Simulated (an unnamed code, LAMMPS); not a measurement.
# A ladder of settings on amorphous polythiophene (as short chains C22S5H16) at 500 K (86 atoms), part 3 of 4

Aim: see how far forces, energy, pressure and gap of amorphous polythiophene (as short chains C22S5H16) at 500 K (86 atoms) move when the settings change, and what each change costs. A setting counts as converged where the r.m.s. difference of forces stays under 1 % of the r.m.s. force.

unnamed code; Kohn-Sham DFT, PBE+D3(BJ), PAW (set soft_2), plane waves.

The cell: 44 C, 10 S and 32 H. The network of contacts between molecules at the start is that of the classical potential that made the cell. The density was typed from a rule of thumb and may lie off the real one at this temperature. Only the Γ point is sampled in the main run, in a cell whose shortest periodic width is 11 Å.

So far. Step 7 (Own harder PAW set (820 eV)): Forces differ from the reference by 5.6 meV/Å r.m.s., 0.46 % of their size; the pressure by -0.021 GPa. It took 32 s and 12 cycles; the reference's time can't be set against it, since the two runs asked for unlike analyses. Step 8 (A changed input): The fault in the input: a cutoff far too low (basis.ecutwfc = "20 eV"). The fix is to take out basis.ecutwfc.

## 9. Other settings

Changed here: magnetization.spin_polarized = true, scf.algorithm = "direct_min" and starting moments = "other".

input.yaml reads:

```yaml
crystal:
  lattice:
    - [10.82419, 0.0, 0.0]
    - [0.0, 10.82419, 0.0]
    - [0.0, 0.0, 10.82419]
  atoms:
    - { symbol: C, position: [0.62602, 0.5487, 0.2525], spin: 0.5 }
    - { symbol: C, position: [0.52437, 0.64848, 0.25412], spin: -2.0 }
    - { symbol: C, position: [0.48296, 0.72803, 0.33813], spin: 0.5 }
    - { symbol: C, position: [0.38018, 0.80329, 0.29836], spin: 2.0 }
    - { symbol: C, position: [0.34142, 0.77252, 0.18685], spin: -2.0 }
    - { symbol: S, position: [0.42771, 0.64731, 0.13366], spin: 0.5 }
    - { symbol: C, position: [0.251, 0.83912, 0.11595], spin: 2.0 }
    - { symbol: C, position: [0.20518, 0.95606, 0.14462], spin: -1.0 }
    - { symbol: C, position: [0.12204, 0.99594, 0.04585], spin: -1.0 }
    - { symbol: C, position: [0.12313, 0.91202, 0.94602], spin: -1.0 }
    - { symbol: S, position: [0.22899, 0.79767, 0.96466], spin: 0.5 }
    - { symbol: C, position: [0.06154, 0.93896, 0.83028], spin: -2.0 }
    - { symbol: C, position: [0.97502, 0.02486, 0.81221], spin: 1.0 }
    - { symbol: C, position: [0.92398, 0.01582, 0.69171], spin: -0.5 }
    - { symbol: C, position: [0.98006, 0.93656, 0.61677], spin: 0.5 }
    - { symbol: S, position: [0.09473, 0.86524, 0.69473], spin: -0.5 }
    - { symbol: C, position: [0.94513, 0.9, 0.49576], spin: 0.5 }
    - { symbol: C, position: [0.01251, 0.82672, 0.41733], spin: 4.0 }
    - { symbol: C, position: [0.95441, 0.81613, 0.30263], spin: -0.5 }
    - { symbol: C, position: [0.85073, 0.88743, 0.28812], spin: -4.0 }
    - { symbol: S, position: [0.80967, 0.94274, 0.4278], spin: -0.5 }
    - { symbol: C, position: [0.78151, 0.89934, 0.17399], spin: 0.5 }
    - { symbol: C, position: [0.67957, 0.96702, 0.14516], spin: 0.5 }
    - { symbol: C, position: [0.63132, 0.9506, 0.01978], spin: -0.5 }
    - { symbol: C, position: [0.6979, 0.86741, 0.95775], spin: -4.0 }
    - { symbol: S, position: [0.80463, 0.79423, 0.04486], spin: 2.0 }
    - { symbol: C, position: [0.68122, 0.83605, 0.82315], spin: -1.0 }
    - { symbol: H, position: [0.5839, 0.45903, 0.24279], spin: -1.0 }
    - { symbol: H, position: [0.68651, 0.55746, 0.33025], spin: 0.5 }
    - { symbol: H, position: [0.68182, 0.57354, 0.1709], spin: 4.0 }
    - { symbol: H, position: [0.53769, 0.74137, 0.42208], spin: 1.0 }
    - { symbol: H, position: [0.33709, 0.87848, 0.35304], spin: 1.0 }
    - { symbol: H, position: [0.21711, 0.99712, 0.23585], spin: -0.5 }
    - { symbol: H, position: [0.0679, 0.08377, 0.04254], spin: 2.0 }
    - { symbol: H, position: [0.93934, 0.08389, 0.88412], spin: -2.0 }
    - { symbol: H, position: [0.85794, 0.07871, 0.66421], spin: 0.5 }
    - { symbol: H, position: [0.10015, 0.78573, 0.43601], spin: 1.0 }
    - { symbol: H, position: [0.99878, 0.75909, 0.23021], spin: -2.0 }
    - { symbol: H, position: [0.62977, 0.03383, 0.21383], spin: -2.0 }
    - { symbol: H, position: [0.56444, 0.00577, 0.98131], spin: 2.0 }
    - { symbol: H, position: [0.58455, 0.81496, 0.79926], spin: -4.0 }
    - { symbol: H, position: [0.71097, 0.91523, 0.76843], spin: 2.0 }
    - { symbol: H, position: [0.73015, 0.75822, 0.80307], spin: -0.5 }
    - { symbol: C, position: [0.41066, 0.04339, 0.64811], spin: -1.0 }
    - { symbol: C, position: [0.39555, 0.12779, 0.53715], spin: 0.5 }
    - { symbol: C, position: [0.47723, 0.20425, 0.47401], spin: 1.0 }
    - { symbol: C, position: [0.41806, 0.25081, 0.36661], spin: 0.5 }
    - { symbol: C, position: [0.28987, 0.23631, 0.37062], spin: 2.0 }
    - { symbol: S, position: [0.2501, 0.15472, 0.49511], spin: 0.5 }
    - { symbol: C, position: [0.20493, 0.29005, 0.28716], spin: 1.0 }
    - { symbol: C, position: [0.2319, 0.3521, 0.17987], spin: -0.5 }
    - { symbol: C, position: [0.13341, 0.3454, 0.09025], spin: -1.0 }
    - { symbol: C, position: [0.02525, 0.32943, 0.13904], spin: 1.0 }
    - { symbol: S, position: [0.05193, 0.27756, 0.28857], spin: 1.0 }
    - { symbol: C, position: [0.8986, 0.32192, 0.09176], spin: -4.0 }
    - { symbol: C, position: [0.79659, 0.25921, 0.14069], spin: 1.0 }
    - { symbol: C, position: [0.68237, 0.27474, 0.07419], spin: -0.5 }
    - { symbol: C, position: [0.6991, 0.352, 0.9738], spin: -2.0 }
    - { symbol: S, position: [0.85714, 0.38844, 0.94929], spin: -2.0 }
    - { symbol: C, position: [0.61276, 0.40987, 0.89479], spin: 4.0 }
    - { symbol: C, position: [0.62296, 0.5221, 0.83826], spin: -1.0 }
    - { symbol: C, position: [0.5143, 0.56848, 0.78163], spin: -1.0 }
    - { symbol: C, position: [0.43076, 0.47219, 0.78582], spin: -0.5 }
    - { symbol: S, position: [0.47508, 0.34594, 0.86548], spin: 2.0 }
    - { symbol: C, position: [0.33008, 0.47227, 0.70129], spin: 1.0 }
    - { symbol: C, position: [0.3352, 0.52994, 0.58817], spin: 4.0 }
    - { symbol: C, position: [0.21508, 0.53834, 0.54083], spin: -4.0 }
    - { symbol: C, position: [0.12648, 0.49053, 0.6204], spin: 0.5 }
    - { symbol: S, position: [0.18382, 0.43006, 0.75062], spin: -4.0 }
    - { symbol: C, position: [0.99009, 0.47868, 0.59634], spin: -0.5 }
    - { symbol: H, position: [0.37208, 0.95956, 0.63144], spin: -4.0 }
    - { symbol: H, position: [0.50773, 0.03956, 0.66885], spin: -2.0 }
    - { symbol: H, position: [0.36122, 0.06464, 0.73405], spin: -1.0 }
    - { symbol: H, position: [0.57327, 0.20451, 0.4927], spin: -4.0 }
    - { symbol: H, position: [0.45897, 0.31586, 0.30773], spin: 4.0 }
    - { symbol: H, position: [0.31242, 0.39594, 0.15256], spin: -0.5 }
    - { symbol: H, position: [0.13709, 0.37294, 0.99179], spin: 1.0 }
    - { symbol: H, position: [0.79796, 0.20072, 0.21818], spin: -4.0 }
    - { symbol: H, position: [0.59294, 0.23428, 0.09523], spin: 4.0 }
    - { symbol: H, position: [0.71305, 0.56303, 0.83749], spin: -1.0 }
    - { symbol: H, position: [0.50257, 0.65011, 0.72994], spin: -4.0 }
    - { symbol: H, position: [0.42543, 0.56156, 0.545], spin: 0.5 }
    - { symbol: H, position: [0.18036, 0.59235, 0.45972], spin: 2.0 }
    - { symbol: H, position: [0.95707, 0.54847, 0.54141], spin: -0.5 }
    - { symbol: H, position: [0.97405, 0.40268, 0.53679], spin: 1.0 }
    - { symbol: H, position: [0.94241, 0.4684, 0.68528], spin: 4.0 }
kpoints:
  mp_grid: { grid: [1, 1, 1] }
hamiltonian:
  xc: pbe
  dispersion: d3bj
scf:
  occupations: { method: fixed }
  algorithm: direct_min
output:
  forces: true
  stress: true
  populations: intrinsic
  dos:
    method: { smearing: { sigma: 0.1 } }
    de: 0.1
    projected: { site_lists: { C: [C], H: [H], S: [S] } }
  eigenvalues: true
magnetization:
  spin_polarized: true
```

Run with:

```console
dft run input.yaml --threads 4 --pin off --max-ram 8192MiB --backend cpu --events-out ev --progress --plain --runs-dir out
```

Numbers of over 12 decimals in the logs are rounded to 6 here.

The program printed:

```text
Error: inconsistent input (scf.occupations.method, magnetization): a σ = 0 step fill (method: fixed, or a smearing width below the step floor) with no hard lock on the total moment puts the same N_el/2 bands in each spin channel, which gives a total moment of zero, but the starting moments sum to -10.0000 μB; [...]
```

It took 0.05 s on 4 threads of Arm Neoverse V2, shared host; peak memory 0.075 GiB.

The run ended with an error.

The program's message: “Error: inconsistent input (scf.occupations.method, magnetization): a σ = 0 step fill (method: fixed, or a smearing width below the step floor) with no hard lock on the total moment puts the same N_el/ …”

Runs without a result: magnetization.spin_polarized = true, scf.algorithm = "direct_min" and starting moments = "other" (refused).

## 10. All settings compared

Each row is set against the plane-wave reference (Kohn-Sham DFT, PBE+D3(BJ), PAW (set soft_2), plane waves; r.m.s. force component 1.22 eV/Å). Energies are set beside the reference only for runs with its functional, potentials and electron count. Times are for 4 threads of Arm Neoverse V2, shared host. The reference's time includes grids, which some other runs skip.

| run | Δ force, r.m.s. (meV/Å) | share of r.m.s. force (%) | Δ energy (meV/atom) | Δ pressure (GPa) | Δ gap (eV) | cycles | time | host memory (GiB) |
| --- | --- | --- | --- | --- | --- | --- | --- | --- |
| reference | - | - | - | - | - | 10 | 11 s | 1.2 |
| functional RPBE+D3(BJ) ‡ | 120 | 9.82 | - | 0.569 | 0.0139 | 10 | 10 s | 1.2 |
| support functions low | 4.30 | 0.353 | -3.09 | -0.0213 | 4.0e-4 | 12 | 56 s | 1.6 |
| k-mesh 2×2×2 | 13.8 | 1.13 | 0.0995 | -1.0e-4 | -0.129 | 10 | 85 s | 5.8 |
| own harder PAW set (820 eV) | 5.62 | 0.461 | - | -0.0206 | -8.0e-4 | 12 | 32 s | 3.1 |

‡ The program warns that the dispersion model switches parameters near this geometry, so part of these differences may be an artefact.

## 11. The reference in detail

With the settings judged, the reference run is read for its physics.

Neighbours are counted within 1.85 Å (C-C), 1.34 Å (C-H), 2.17 Å (C-S).

Length of the force by element and coordination:

| element | coordination | atoms | mean length of the force (eV/Å) | spread | least | most |
| --- | --- | --- | --- | --- | --- | --- |
| C | all | 44 | 2.21 | 1.02 | 0.580 | 5.33 |
| C | 3 | 40 | 2.16 | 1.06 | 0.580 | 5.33 |
| C | 4 | 4 | 2.72 | 0.226 | 2.47 | 3.06 |
| H | all | 32 | 1.24 | 0.874 | 0.321 | 3.53 |
| S | all | 10 | 2.01 | 0.9 | 0.852 | 3.98 |

Löwdin charges by element and coordination (they lack the spilled electrons, 0.042 e an atom on average):

| element | coordination | atoms | mean charge (e) | spread | least | most |
| --- | --- | --- | --- | --- | --- | --- |
| C | all | 44 | -0.164 | 0.104 | -0.501 | -0.0763 |
| C | 3 | 40 | -0.133 | 0.0297 | -0.185 | -0.0763 |
| C | 4 | 4 | -0.481 | 0.0166 | -0.501 | -0.463 |
| H | all | 32 | 0.206 | 0.0144 | 0.171 | 0.237 |
| S | all | 10 | 0.421 | 0.043 | 0.342 | 0.499 |

Density of states as counts of states in windows of 1 eV (from the Fermi level), total and the larger projections:

| from (eV) | to (eV) | total | C p | S p | H s | C s |
| --- | --- | --- | --- | --- | --- | --- |
| -10 | -9 | 8.1 | 4.1 | 0.8 | 1.0 | 1.8 |
| -9 | -8 | 26.3 | 13.7 | 3.1 | 3.7 | 3.2 |
| -8 | -7 | 6.2 | 3.8 | 0.8 | 0.8 | 0.6 |
| -7 | -6 | 22.2 | 15.2 | 1.7 | 3.7 | 0.7 |
| -6 | -5 | 35.1 | 24.6 | 3.8 | 4.8 | 0.7 |
| -5 | -4 | 38.6 | 23.8 | 8.9 | 4.4 | 0.4 |
| -4 | -3 | 13.9 | 5.6 | 6.4 | 0.8 | 0.2 |
| -3 | -2 | 10.6 | 7.6 | 2.8 | 0.2 | 0.0 |
| -2 | -1 | 19.3 | 10.7 | 8.3 | 0.2 | 0.1 |
| -1 | 0 | 7.2 | 6.6 | 0.4 | 0.1 | 0.0 |
| 0 | 1 | 0.8 | 0.7 | 0.0 | 0.0 | 0.0 |
| 1 | 2 | 3.8 | 2.8 | 0.8 | 0.0 | 0.0 |
| 2 | 3 | 6.2 | 4.4 | 1.1 | 0.2 | 0.1 |
| 3 | 4 | 22.0 | 9.4 | 4.9 | 1.7 | 1.7 |
| 4 | 5 | 26.3 | 10.1 | 3.1 | 2.8 | 1.9 |

With fixed occupations the program's Fermi level is the highest filled level; weight inside the gap is the broadening of levels at its edges.

Between -19 and -10 eV lie 80 more states.

The levels nearest the highest filled one (over half full), pooled over k-points and spins:

| level less the highest filled one (eV) | occupation |
| --- | --- |
| -1.34 | 2 |
| -1.20 | 2 |
| -0.601 | 2 |
| -0.578 | 2 |
| -0.0789 | 2 |
| 0 | 2 |
| 1.81 | 0 |
| 1.94 | 0 |
| 2.25 | 0 |
| 2.48 | 0 |
| 2.95 | 0 |
| 3.11 | 0 |

Electrostatic potential energy in the ac plane at fractional y = 0.798, with atoms of C and S and H within 0.2 Å of it. With pseudopotentials it is smooth inside the atoms' cores, unlike the true potential.

Ten even steps from '_' (-38 eV) to '@' (6 eV), each cell a mean:
```
@@@@@@@@**....::__++%%@@@@@@@@@@@@@@@@%%######++==**%%@@@@@@
@@@@@@@@##::____::**@@@@@@@@@@@@@@@@@@%%%%##%%%%%%@@@@@@@@@@
@@@@@@@@%%##++++##%%@@@@@@@@@@@@@@@@@@%%####%%@@@@@@@@@@@@@@
@@@@@@@@@@@@%%@@@@@@@@@@@@@@@@@@@@%%##==..::##@@@@@@@@@@@@@@
@@@@@@@@@@@@@@@@@@@@@@@@@@@@@@@@##::--==..::**%%@@@@@@@@@@@@
@@%%%%##%%@@@@@@@@@@@@@@@@@@@@@@%%**##%%####%%@@@@@@@@@@@@@@
@@##++==**%%@@@@@@@@@@@@@@@@@@@@@@@@@@@@@@@@@@@@@@@@@@@@@@@@
@@##====**%%@@@@@@@@@@@@@@@@@@@@@@@@@@@@@@@@@@@@@@@@@@@@@@@@
@@%%####%%@@@@@@@@@@@@@@@@@@@@@@@@@@@@@@@@@@@@@@@@@@@@@@@@@@
@@@@@@@@@@@@@@@@@@@@@@@@@@@@@@@@@@@@@@@@@@@@@@@@@@@@@@@@@@@@
@@@@@@@@@@@@@@@@@@@@@@@@@@@@@@@@@@@@@@@@@@@@@@@@@@@@@@@@@@@@
@@@@@@@@@@@@@@@@@@@@@@@@@@@@@@@@@@@@@@@@@@@@@@@@@@@@@@@@@@@@
==****++%%@@@@@@@@@@@@@@@@@@@@@@@@@@@@@@@@@@@@@@@@@@@@@@%%##
__..::..##@@@@@@@@@@@@@@@@@@@@@@%%@@@@@@@@@@@@@@@@@@@@@@##::
..--**%%@@@@@@@@@@@@@@%%%%%%%%%%@@@@@@@@@@@@@@@@@@@@@@%%##--
++##@@@@@@@@@@@@@@%%++::--**####@@@@@@@@@@@@@@@@@@@@%%**::::
==%%@@@@@@@@@@@@@@##..____++##%%@@@@@@@@@@@@@@@@@@%%%%::____
**%%@@@@@@@@@@@@@@##::__::##@@@@@@@@@@@@@@@@@@@@@@@@%%++::::
##%%@@@@@@@@@@@@##--..::##%%@@@@@@@@@@@@@@@@@@@@@@@@@@%%%%##
@@@@@@@@@@@@%%##++..__..##@@@@@@@@@@@@@@@@@@@@@@@@@@@@@@@@@@
@@@@@@@@@@%%++..::==--++%%@@@@@@@@@@@@@@@@@@%%######%%@@@@@@
@@@@@@@@@@%%++..::**%%@@@@@@@@@@@@@@@@@@@@%%++....::**%%@@@@
@@@@@@@@@@%%**++**%%@@@@@@@@@@@@@@@@@@@@@@##::__::__==%%@@@@
@@@@@@@@%%==____::##@@@@@@@@@@@@@@@@@@@@%%##==______++@@@@@@
```
Columns run along a (10.8 Å; values clipped at the 3rd and 97th percentile), rows up along c (10.8 Å). Atoms in or near the plane, at fractional coordinates: C at (0.38, 0.30), S at (0.23, 0.96), C at (0.95, 0.30), S at (0.80, 0.04), H at (0.10, 0.44), H at (0.58, 0.80).

[end of part 3 of 4]

[Logs are printed without paths, hosts, clocks, repeated set-up lines and the standing remarks that a program may print on its own settings, such as how far it seeks lower states.]

[Hosts, paths, dates, database ids (printed as entryN), source tags and the programs' standing remarks are cut or masked in the printed files.]
